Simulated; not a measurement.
# Simulated STM of Sc2CCl2 MXene, 2 layers, AA, part 4 of 4

What would an STM show on Sc2CCl2 MXene, 2 layers, AA at several biases?

Plane-wave DFT, PBE-D3(BJ), built-in PAW (the session's first sound run).

So far. Step 4 (Another functional: hamiltonian.xc = "rpbe"): The gap is 0.88 eV. Step 5 (Another functional: hamiltonian.xc = "lda"): The gap is 0.73 eV.

## (7) Varying the input: scf.lower_state_search = "light"

Level of this step: plane-wave DFT, PBE-D3(BJ), built-in PAW; Tersoff-Hamann images.

Another changed input: it repeats the earlier run that gave the images with scf.lower_state_search to light; its output block differs too.

The input, input.yaml:

```yaml
crystal:
  lattice:
    - [3.4117079454, 0.0, 0.0]
    - [-1.7058539727, 2.954625751, 0.0]
    - [0.0, 0.0, 31.6534941689]
  atoms:
    - { symbol: Cl, position: [0.3333333333, 0.6666666667, 0.2685327552] }
    - { symbol: Sc, position: [0.6666666667, 0.3333333333, 0.3213060294] }
    - { symbol: C, position: [0.0, 0.0, 0.3600274963] }
    - { symbol: Sc, position: [0.3333333333, 0.6666666667, 0.3987525058] }
    - { symbol: Cl, position: [0.6666666667, 0.3333333333, 0.4513252579] }
    - { symbol: Cl, position: [0.3333333333, 0.6666666667, 0.5486747421] }
    - { symbol: Sc, position: [0.6666666667, 0.3333333333, 0.6012474942] }
    - { symbol: C, position: [0.0, 0.0, 0.6399725037] }
    - { symbol: Sc, position: [0.3333333333, 0.6666666667, 0.6786939706] }
    - { symbol: Cl, position: [0.6666666667, 0.3333333333, 0.7314672448] }
kpoints:
  mp_grid: { grid: [24, 24, 1] }
hamiltonian:
  xc: pbe
  dispersion: d3bj
scf:
  occupations: { method: fermi_dirac, width: 0.05 }
  convergence: { dr2_threshold: 1.0e-09 }
  n_extra_bands: 18
  lower_state_search: light
efield:
  axis: 3
  dipole_correction: true
  ramp_position: 0.97
  ramp_width: 0.06
output:
  band_densities: [{ e_range: [-1.5, 0] }, { e_range: [0, 1.5] }]
  write_potential: true
  write_density: true
  volumetric_format: npy
```

Started as:

```
dft run input.yaml --threads 4 --pin off --max-ram 6144MiB --backend cpu --events-out ev --progress --plain --runs-dir out
```

Numbers of over 12 decimals in the logs are rounded to 6 here.

What it wrote:

```text
[...]
Crystal: 10 atoms, lattice volume = 319.077 Å³
Basis set: ecut = 420 eV, 6237 PW (Γ)
Bands: 58, of which v1, the nominal top of the filled ones, is band 40 counted from 1 (39 counted from 0)
Symmetry: 6 space group operations
k-points: 61 of 576 (time reversal used)
[...]
SCF iter   1: F=—  HF=-13381.403208 eV  |F-HF|=—  |Δ(HF+E_count)|=         —  Δρ=2.65e-3  dr2=7.49e-2  ethr=1.77e-3  p=0.000 e·Å  D=1.56e-13 V/Å  ΔV_dip=-0.00 eV  dr2_dipole=2.66e-8  V_vac-E_F(+/−)=6.00/6.00 eV  ⟨swp⟩=6.0  Hψ=14135  notcnv=0  defer=318
[...]
SCF iter  12: F=-13381.394224 eV  HF=-13381.394224 eV  |F-HF|=5.82e-11  |Δ(HF+E_count)|=  1.38e-10  Δρ=1.39e-7  dr2=8.99e-11  ethr=1.25e-12  p=0.000 e·Å  D=3.82e-8 V/Å  ΔV_dip=-0.00 eV  dr2_dipole=1.57e-12  V_vac-E_F(+/−)=5.52/5.52 eV  ⟨swp⟩=12.8  Hψ=13270  notcnv=0
SCF 1 converged in 12 iterations: F = -13381.394224 eV  dr2 = 8.99e-11
[...]
SCF converged after 12 iterations
Free energy (F): -13381.394224 eV
[...]
Internal energy: -13381.394206 eV  (E = F + TS)
E sigma→0 (E₀):  -13381.394215 eV
Entropy (-TS):   -0.000018 eV (-0.002 meV/atom)
Fermi energy:    2.027265 eV
Dipole field:    D = -0.000001 V/Å  (p = -0.000002 e·Å, saw-weighted, corrected)
Work function:   Φ+ = 5.5156 eV   Φ− = 5.5156 eV
[...]
--- Band table (eV; the first three rows and the last of 61) ---
  k-point 0: bands = [... 36 lower, 1.5840, 1.5840, 1.5958, 1.5958, 4.1058, 4.1058, 4.1091, 4.1091, ... 14 higher]
  k-point 1: bands = [... 36 lower, 1.5237, 1.5291, 1.5678, 1.5798, 4.0752, 4.0791, 4.1354, 4.1393, ... 14 higher]
  k-point 2: bands = [... 36 lower, 1.3508, 1.3674, 1.5247, 1.5367, 3.9727, 3.9790, 4.2205, 4.2256, ... 14 higher]
  k-point 60: bands = [... 36 lower, 0.0949, 0.0949, 1.0137, 1.0214, 4.5619, 4.6355, 4.9149, 4.9149, ... 14 higher]
--- Band densities, each state counted as filled ---
  window                                       electrons  max residual (eV)  cut levels
  e_range: [-1.5, 0]                            8.451389             4.0e-6           0
  e_range: [0, 1.5]                             2.270833             4.9e-4           0
```

Run time: 34 s. Hardware: 4 threads of Arm Neoverse V2, shared host; peak memory 1.5 GiB; 2.3 min of CPU time.

This step gave:

```yaml
dipole_along_the_normal: -2.29e-6 e·Å
decay_constant_at_minus_1p5_v: 1.365 Å⁻¹
decay_constant_at_plus_1p5_v: 1.254 Å⁻¹
```

Tip height over the top atom over a1 and a2. Constant current at the density 7.133e-05 e/Å^3, sample bias -1.5 V.

Ten even steps from '_' (2.23 Å) to '@' (2.71 Å):
```
......::::----====++++++++++++====----::::......
......::::::----==============----::::::........
::::::::::::::----------------::::::::::::::::::
::::::::::::::::::::::::::::::::::::::::::::::::
----::::::....................::::::------------
==----::::....__________....::::----============
====----::..____________..::----====++++++++++++
++====--::..__________..::--====++++**********++
++++==--::..________..::--==++++****########****
**++==--::..______..::--==++****######%%######**
**++==--::..____..::--==++**####%%%%%%%%%%%%####
**++==--::......::--==++**####%%%%@@@@@@%%%%####
**++==--::....::--==++**####%%@@@@@@@@@@@@%%####
**++==--::..::--==++**####%%@@@@@@@@@@@@@@%%####
++==--::::::::--==++**##%%@@@@@@@@@@@@@@@@%%##**
++==--::::::--==++**##%%%%@@@@@@@@@@@@@@%%%%##**
==--::::::::--==++**##%%@@@@@@@@@@@@@@@@%%##**++
==--::::::--==++**####%%@@@@@@@@@@@@@@%%####**++
--::::::::--==++**##%%%%@@@@@@@@@@@@%%%%##**++==
::::..::::--==++**####%%%%@@@@@@%%%%####**++==--
::....::::--==++**####%%%%%%%%%%%%####**++==--::
......::::--==++****##############****++==--::::
......::::--==++++****########****++++==--::::..
......::::--====++++**********++++====--::::....
```
Columns: a1 from 0 to 0.958; rows upwards: a2 from 0 to 0.958.

Tip height over the top atom over a1 and a2. Constant current at the density 3.471e-05 e/Å^3, sample bias +1.5 V.

Ten even steps from '_' (2.12 Å) to '@' (2.72 Å):
```
============++++++++++++++++++++++++============
================================================
==========------------------------==============
++======------::::::::::::::------======++++++++
++====----::::............::::----====++++++++++
++++==----::....______....::----==++++++******++
++++==--::....________....::--==++++************
**++==--::..__________..::--==++****##########**
**++==--::..________..::--==++****############**
**++==--::..______..::--==++**####%%%%%%%%%%####
**++==--::........::--==++**####%%%%%%%%%%%%####
**++==--::......::--==++**##%%%%%%@@@@@@%%%%%%##
**++==--::::::::--==++**##%%%%@@@@@@@@@@@@%%%%##
**++==----::----==++**##%%%%@@@@@@@@@@@@@@%%%%##
**++==--------==++**####%%@@@@@@@@@@@@@@@@%%####
**++==------==++****##%%%%@@@@@@@@@@@@@@%%%%##**
++++========++++**##%%%%@@@@@@@@@@@@@@@@%%%%##**
++==========++**####%%%%@@@@@@@@@@@@@@%%%%####**
++========++++**####%%%%@@@@@@@@@@@@%%%%####**++
++======++++****####%%%%%%@@@@@@%%%%%%####****++
========++++****####%%%%%%%%%%%%%%%%####****++++
========++++****########%%%%%%########****++++==
========++++++******############******++++++====
========++++++++******************++++++++======
```
Columns: a1 from 0 to 0.958; rows upwards: a2 from 0 to 0.958.

```tsv
quantity	this run	earlier run	difference
decay constant at -1.5 V (Å⁻¹)	1.365	1.365	7.7e-8
corrugation at -1.5 V, setpoint from 2.5 Å (Å)	0.4855	0.4855	-2.7e-9
decay constant at +1.5 V (Å⁻¹)	1.254	1.254	3.1e-5
corrugation at +1.5 V, setpoint from 2.5 Å (Å)	0.6073	0.6073	-1.5e-5
```

Nothing in the table moves by 0.01 in its unit.

## (8) Summary of results

- filled states, sample bias -1 V, setpoint the mean density at 2.5 Å: corrugation 0.18 Å, highest over Cl
- filled states, sample bias -1 V, setpoint the mean density at 4 Å: corrugation 0.030 Å, highest over Cl
- filled states, sample bias -1.5 V, setpoint the mean density at 2.5 Å: corrugation 0.49 Å, highest over Cl
- filled states, sample bias -1.5 V, setpoint the mean density at 4 Å: corrugation 0.12 Å, highest over Cl
- filled states, sample bias -2.5 V, setpoint the mean density at 2.5 Å: corrugation 0.60 Å, highest over Cl
- filled states, sample bias -2.5 V, setpoint the mean density at 4 Å: corrugation 0.17 Å, highest over Cl
- empty states, sample bias +1 V, setpoint the mean density at 2.5 Å: corrugation 0.66 Å, highest over Cl
- empty states, sample bias +1 V, setpoint the mean density at 4 Å: corrugation 0.34 Å, highest over Cl
- empty states, sample bias +1.5 V, setpoint the mean density at 2.5 Å: corrugation 0.61 Å, highest over Cl
- empty states, sample bias +1.5 V, setpoint the mean density at 4 Å: corrugation 0.22 Å, highest over Cl
- empty states, sample bias +2.5 V, setpoint the mean density at 2.5 Å: corrugation 0.55 Å, highest over Cl
- empty states, sample bias +2.5 V, setpoint the mean density at 4 Å: corrugation 0.12 Å, highest over Cl

In words: The bright spots lie over Cl in the filled states and over Cl in the empty states, with corrugations from 0.030 to 0.66 Å. Between 3 and 5 Å the density falls as exp(−2κz) with κ from 1.06 to 1.41 Å⁻¹, so the current drops by a factor of 8.3 to 17 per ångström. Biases count from the Fermi level of the run, which lies in the gap, so windows that don't reach a band edge give no image. The Tersoff-Hamann model takes an s-wave tip and leaves out forces between tip and sample. Images nearer than 3 Å are at the edge of what it can describe. The MXene's terminations sit over the metal atoms of its far layer; the site over carbon or nitrogen, which some compounds prefer, was not run.

[Logs are printed without paths, hosts, clocks, repeated set-up lines and the standing remarks that a program may print on its own settings, such as how far it seeks lower states.]

[Hosts, paths, dates, database ids (printed as entryN), source tags and the programs' standing remarks are cut or masked in the printed files.]
